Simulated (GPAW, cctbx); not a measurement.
# K2MgCrF6: deformation density and structure factors from DFT

Question: by how much does bonding change the X-ray structure factors of K2MgCrF6, how firmly does DFT give the change, and what does a routine refinement make of it?

The start was made by putting kin elements into a known structure type; the compound need not exist, or be stable, in this form. All numbers below are calculated.

## Step 1: Relax the structure

The density hangs on the geometry, so cell and atoms are relaxed first, with the symmetry held. The cutoff is set higher than for the density because stress converges slowly with plane waves.

Settings: GPAW 26.7.0, PBE, 900 eV, 3×3×3 k-points, Fermi–Dirac width 0.05 eV, spin-polarised, BFGS to 0.03 eV/Å.

```text
cell
1.0
     0.000000000    4.308000000    4.308000000
     4.308000000    0.000000000    4.308000000
     4.308000000    4.308000000    0.000000000
Cr K Mg F
1 2 1 6
Direct
0.000000000 0.000000000 0.000000000
0.750000000 0.750000000 0.750000000
0.250000000 0.250000000 0.250000000
0.500000000 0.500000000 0.500000000
0.781700000 0.218300000 0.218300000
0.781700000 0.218300000 0.781700000
0.218300000 0.781700000 0.218300000
0.781700000 0.781700000 0.218300000
0.218300000 0.781700000 0.781700000
0.218300000 0.218300000 0.781700000
```

```console
$ OMP_NUM_THREADS=1 mpirun -n 4 gpaw python run.py > gpaw.log
```

```text
BFGS:    0      -50.105804        2.402297
BFGS:    1      -50.556517        2.000783
BFGS:    2      -52.123475        1.286931
BFGS:    3      -52.656135        0.732909
...
BFGS:    8      -53.030287        0.370642
BFGS:    9      -53.044767        0.033585
BFGS:   10      -53.051678        0.005472
cell  5.8107 5.8107 5.8107  60.00 60.00 60.00
volume 138.728 A^3, largest force 0.006 eV/A, largest stress 0.04 GPa
```

The cell moved far, while the k-mesh and basis were chosen for the start, so the final shape may be somewhat biased.

After 10 steps the volume has changed by -13.2 % and the energy by -2.946 eV; the largest stress left is 0.04 GPa. It took 19 min on 4 cores of Arm Neoverse N1 (shared host), peak memory 2.1 GiB.

Relaxed structure: Fm-3m (no. 225), a = 8.2175 Å, b = 8.2175 Å, c = 8.2175 Å, α = 90.00°, β = 90.00°, γ = 90.00°.

| atom | mult. | x | y | z |
| --- | --- | --- | --- | --- |
| Cr1 | 4 | 0 | 0 | 0 |
| K1 | 8 | 1/4 | 1/4 | 3/4 |
| Mg1 | 4 | 1/2 | 0 | 0 |
| F1 | 24 | 0.2559 | 0 | 0 |

## Step 2: The all-electron density

X-rays see the whole electron density, so the PAW density is rebuilt with its core regions. Subtracting spherical free atoms from the same code cancels the cores and leaves the deformation density Δρ, the part due to bonding.

Settings: PBE, 550 eV, 4×4×4 k-points, Fermi–Dirac width 0.05 eV, spin-polarised; primitive cell of 10 atoms.

```console
$ OMP_NUM_THREADS=1 mpirun -n 4 gpaw python run.py > gpaw.log
```

```text
|iter:   1|       0s |  -54.223165 | +0.12 |       |  +2.9926|
|iter:   2|       4s |  -53.706197 | -1.38 | -1.01 |  +3.0430|
|iter:   3|       7s |  -52.351298 | -0.55 | -1.05 |  +3.6270|
...
|iter:  11|      35s |  -52.436153c| -6.68 | -5.45c|  +4.0000|
|iter:  12|      38s |  -52.436153c| -7.11 | -5.89c|  +4.0000|
|iter:  13|      40s |  -52.436153c| -7.47c| -6.21c|  +4.0000|
```

```text
grid (64, 64, 64)  electrons 128.000  moved by bonding 2.164 e
deformation density beyond 0.5 A of the nuclei: max 0.219, min -0.519 e/A^3
atom        x       y       z   Voronoi charge  moment
Cr1    0.0000  0.0000  0.0000      0.404       3.49
K 2    0.7500  0.7500  0.7500      0.239       0.00
K 3    0.2500  0.2500  0.2500      0.239       0.00
Mg4    0.5000  0.5000  0.5000      0.324       0.01
F 5    0.7441  0.2559  0.2559     -0.201       0.02
F 6    0.7441  0.2559  0.7441     -0.201       0.02
F 7    0.2559  0.7441  0.2559     -0.201       0.02
F 8    0.7441  0.7441  0.2559     -0.201       0.02
F 9    0.2559  0.7441  0.7441     -0.201       0.02
F 10   0.2559  0.2559  0.7441     -0.201       0.02
mean inner potential of superposed free atoms 13.982 V
total magnetic moment 4.000 muB
```

Deformation density in a plane through the shortest contact of the Mg atom at the origin, in 0.01 e/Å³ (clipped at ±99); x from -1.6 to 3.6 Å, y from 2.4 down to -2.4 Å:

```text
 -2  -1   2  10   .   .  13   3  -1  -2  -2  -2  -2  -1   4  14
 -2  -1   4  13   .   .  11   5   0  -2  -2  -2  -2   0   4  11
 -2  -1   2  10   5   .  13   3  -1  -2  -2  -2  -2  -1   3  10
 -1  -2  -2   2   7   8   3  -1  -2  -1   0   0  -1  -2  -2   2
  3   0  -4  -5  -3  -3  -5  -5  -1   3   5   5   3  -2  -4  -5
 13   5  -3  -4   0   .  -3  -4   4  14   .   6  13   2  -6  -3
 -1  11  -1   0   .   .   0  -2   8   8   .   .  14   4 -12 -53
 14   6  -3  -4   0   .  -3  -4   4  14   .   7  11   2  -6  -3
  4   0  -4  -5  -3  -3  -5  -5  -1   3   5   5   3  -1  -4  -5
 -1  -2  -2   2   7   8   3  -1  -2  -1   0   0  -1  -2  -1   1
 -2  -1   2  10   5   .  13   3  -1  -2  -2  -2  -2  -1   2   9
 -2  -1   4  13   .   .  11   5   0  -2  -2  -2  -2   0   4  11
 -2  -1   2  12   .   .  13   4  -1  -2  -2  -2  -2  -1   3  13
```

Atoms in or within 0.15 Å of the plane: Mg (0.0, 0.0), F (2.0, 0.0), F (0.0, 2.0), F (0.0, -2.0) Å. Dots mark points within about 0.45 Å of a nucleus; large values next to them are atomic features.

F gains most (-0.20 e) and Cr loses most (+0.40 e); F is the most electronegative element, but the order of the others doesn't follow electronegativity. Such charges fall far short of formal ones, since overlapping free atoms already put density on their neighbours. Along the shortest contact from the Mg atom at the map's origin, Mg–F at 2.01 Å, Δρ is +0.02 e/Å³ at the midpoint and highest, +0.17, 1.42 Å from Mg (points within 0.5 Å of a nucleus left out): little sits at the middle, as in a polar contact, whose build-up shifts to the more electronegative atom. At the midpoints of other shortest contacts it is -0.02 (Cr–F, 2.10 Å), -0.03 (F–F, 2.84 Å) and -0.01 (K–F, 2.91 Å) e/Å³. Point values carry grid noise of about 0.01 e/Å³. The cell's moment is 4.00 μB; the largest inside an atomic sphere is 3.49 μB. The run needed 13 iterations, 60 s.

## Step 3: Structure factors

The Fourier components of Δρ, added to those of the free atoms, give the static X-ray structure factors; the Mott–Bethe relation turns them into the Fourier components V of the potential that fast electrons feel.

```text
static structure factors of the conventional cell: F in electrons, V (Mott-Bethe) in volts
   h  k  l      d  |F| table  |F| free   |F| DFT   change   |V| free  |V| DFT  change %
   1  1  1  4.7444    37.711    37.377    36.982   -0.395     0.499    0.573     14.7
   0  2  0  4.1088    59.666    59.105    60.145    1.040     0.710    0.565    -20.4
   0  2  2  2.9053   172.915   172.864   170.160   -2.704     3.592    3.781      5.2
   1  3  1  2.4777    39.914    39.486    39.318   -0.167     0.565    0.574      1.5
   2  2  2  2.3722   157.384   156.865   162.546    5.682     3.093    2.829     -8.5
   0  4  0  2.0544   341.968   340.667   344.548    3.881     5.946    5.810     -2.3
   1  3  3  1.8852    40.923    40.706    40.865    0.159     0.602    0.597     -0.8
   0  4  2  1.8375    44.699    44.007    44.876    0.869     0.541    0.517     -4.5
   2  4  2  1.6774   137.266   137.326   136.912   -0.414     2.005    2.015      0.5
   3  3  3  1.5815    41.651    41.621    41.955    0.334     0.623    0.616     -1.1
   1  5  1  1.5815    19.058    19.124    18.701   -0.424     0.215    0.224      4.1
   0  4  4  1.4527   267.942   267.636   268.246    0.610     4.232    4.222     -0.3
   1  5  3  1.3890    22.497    22.632    22.599   -0.033     0.279    0.279      0.2
   2  4  4  1.3696    34.571    34.279    34.503    0.224     0.439    0.436     -0.8
```

The largest X-ray change is +5.68 e on 222, 3.6 % of |F|. For electrons V goes as (Z − F)/g², so a change of F counts against Z − F, which is small at low angle and wherever the atoms' terms cancel: |V| of 020 moves by -20.4 % (0.71 to 0.56 V) against +1.8 % in |F|. The tabulated Hartree–Fock atoms differ from the free DFT atoms by up to 1.30 e, so the choice of reference atom matters too.

## Step 4: The functional ladder

The same geometry is run with other functionals, to see whether the bonding signal is larger than the spread between approximations. Free atoms are LDA for LDA and PBE otherwise; meta-GGAs and hybrids keep PBE cores. Any other changed setting is in the row's label.

| run | ΔF 222 (e) | ΔF 040 (e) | ΔF 022 (e) | q(F) (e) | moved (e) | time |
| --- | --- | --- | --- | --- | --- | --- |
| PBE | +5.682 | +3.881 | -2.704 | -0.201 | 2.164 | 60 s |
| LDA | +5.207 | +3.328 | -2.650 | -0.194 | 2.004 | 76 s |
| r2SCAN | +6.036 | +4.330 | -2.920 | -0.215 | 2.334 | 2.8 min |

At the base's settings ΔF(222) spans +5.207 to +6.036 e, a spread of 15 % of the PBE value; over the three listed reflections the spread is at most 26 %, so the sign holds and the size hangs on the functional. The run marked unsound (too few SCF iterations) gave no density. Times are from shared hosts.

## Step 5: What a spherical-atom refinement makes of it

Routine crystallography fits spherical atoms. To see the bias, intensities are simulated from tabulated atoms plus the DFT change ΔF, so that bonding alone can misfit (9184 reflections of the full sphere, merged to the counts below, to 0.4 Å, 0.5 % proportional noise plus counting noise, assumed isotropic U as listed, Δρ smeared by the mean U) and refined with cctbx over different ranges.

```csv
range,data,R1,GooF,U Cr1 (true 0.0084),U K1 (true 0.0091),U Mg1 (true 0.0104),U F1 (true 0.0112),largest shift (Å),"Δρ max, min (e/Å³)"
all data,280,0.0076,1.91,0.0084,0.0091,0.0104,0.0112,0.0002,"0.20, -0.46"
"low resolution, d > 0.84",40,0.0072,4.20,0.0085,0.0094,0.0104,0.0112,0.0000,"0.11, -0.13"
"high order, d < 0.75",224,0.0075,1.14,0.0084,0.0091,0.0104,0.0111,0.0004,"0.21, -0.36"
"occupancies free, d > 0.7",66,0.0056,2.43,0.0083,0.0092,0.0105,0.0124,0.0000,"0.09, -0.18"
```

With all data GooF is 1.91, so the misfit of spherical atoms stands above the noise; the top residual peak lies 0.00 Å from Cr and 2.10 Å from F, on the atom. No U is off by more than 3 s.u. at low resolution. With Cr1 held at 1 and the scale free, the other occupancies refine to K1 1.003(0.003), Mg1 1.003(0.005) and F1 1.028(0.004), on sites that are all full: they absorb part of the misfit, and only ratios to the fixed site mean anything.

## Step 6: Answer

Bonding moves 2.16 e in the primitive cell of K2MgCrF6 and changes the structure factors of the conventional cell in the table above by at most 5.68 e (222, 3.6 %). The shortest bond, Mg–F, has Δρ = +0.02 e/Å³ at its midpoint, low for a shared bond; with the charge transfer this is a polar contact. At the base's settings ΔF(222) spans +5.207 to +6.036 e, a spread of 15 % of the PBE value; over the three listed reflections the spread is at most 26 %, so the sign holds and the size hangs on the functional. With all data GooF is 1.91, so the misfit of spherical atoms stands above the noise. Limits: static density, frozen cores, no spin–orbit coupling; a ferromagnetic start is the only order tried, and the real ground state may be antiferromagnetic or insulating; no Hubbard U on Cr.

[Outputs are excerpts: Python notices, other lines and further rows are left out; steps that failed or that the build refused (PBEsol, TPSS) are not shown.]

[Logs are printed without paths, hosts, clocks, repeated set-up lines and the standing remarks that a program may print on its own settings, such as how far it seeks lower states.]
